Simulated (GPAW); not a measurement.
# B chain with one Au atom in line: current against bias, fitted and tested on a withheld row

System: B chain with one Au atom in line, 12 B and 1 Au in the cell. Cell as run: a = 9.000, b = 9.000, c = 21.110 Å, angles 90.0, 90.0, 90.0°, 13 atoms. From the study “The basis that the transmission of a B chain with one Au atom in line needs”.

Method: GPAW LCAO, PAW setups; Landauer transmission from Green's functions with principal layers (ASE), zero bias; GPAW LCAO, PAW setups; Landauer transmission from Green's functions with principal layers (ASE), zero bias (GPAW 26.7.0). Settings shared by all rows: DZP basis, PBE, grid spacing 0.2 Å, smearing width 0.1 eV, energies (-3, 3, 0.075) eV, broadening 0.0001 eV, 1×1×4 SCF mesh, 18 k-points along the leads, period 6.2 Å, temperature 300 K. The geometry was built from estimated bond lengths and not relaxed, so the numbers describe this model structure. The run had no spin polarisation, so a magnetic state, which chains and small molecules with open shells often have, wasn't tested. Spin-orbit coupling is left out, which matters for the heavy atoms here. The currents use the zero-bias T(E) throughout, which holds only while the bias is small against the distance to the nearest feature.

Current through one cell, from the zero-bias transmission. not self-consistent under bias; the bias window is split evenly.

Computed values, one withheld:

| bias (V) | current (μA) |
| --- | --- |
| 0.1 | 5.97 |
| 0.2 | 11.87 |
| 0.5 | ? |
| 1 | 49.55 |
| 1.5 | 64.15 |
| 2 | 74.77 |

Q: What current should the row at bias = 0.5 V hold? Fit a suitable law to the other rows.

**Law.** With a transmission fixed at zero bias and a window split evenly, the current is odd in the bias: the first term is the conductance and the next ones follow the change of the transmission across the window. In symbols, I = c1 V + c3 V³ + c5 V⁵, with current in μA.

**Fit.** Least squares on 5 rows gives c1 = 57.5181, c3 = -8.6046 and c5 = 0.89352.

| bias (V) | computed | fit | computed − fit |
| --- | --- | --- | --- |
| 0.1 | 5.97 | 5.743 | 0.227 |
| 0.2 | 11.87 | 11.435 | 0.435 |
| 1 | 49.55 | 49.807 | -0.257 |
| 1.5 | 64.15 | 64.022 | 0.128 |
| 2 | 74.77 | 74.792 | -0.022 |

In this fit the linear term is a conductance of 0.742 G₀ (G₀ = 77.48 μS).

**Prediction.** At bias = 0.5 V the law predicts 27.711 μA. The computed value is 28.34 μA, 0.629 above the prediction (2.3 % of it). The row lies between fitted rows, so this is an interpolation. The miss is 2.5 times the rms residual of the fit, 0.254.

Measured cost: 22 s on 1 thread of AMD EPYC 9R45 (Zen 5), shared host (GPAW, transmission, PBE, LCAO, B12Au, 13 atoms, k-mesh 1×1×4, basis dzp, transverse mesh 1×1).

[Hosts, paths, dates, database ids (printed as entryN), source tags and the programs' standing remarks are cut or masked in the printed files.]
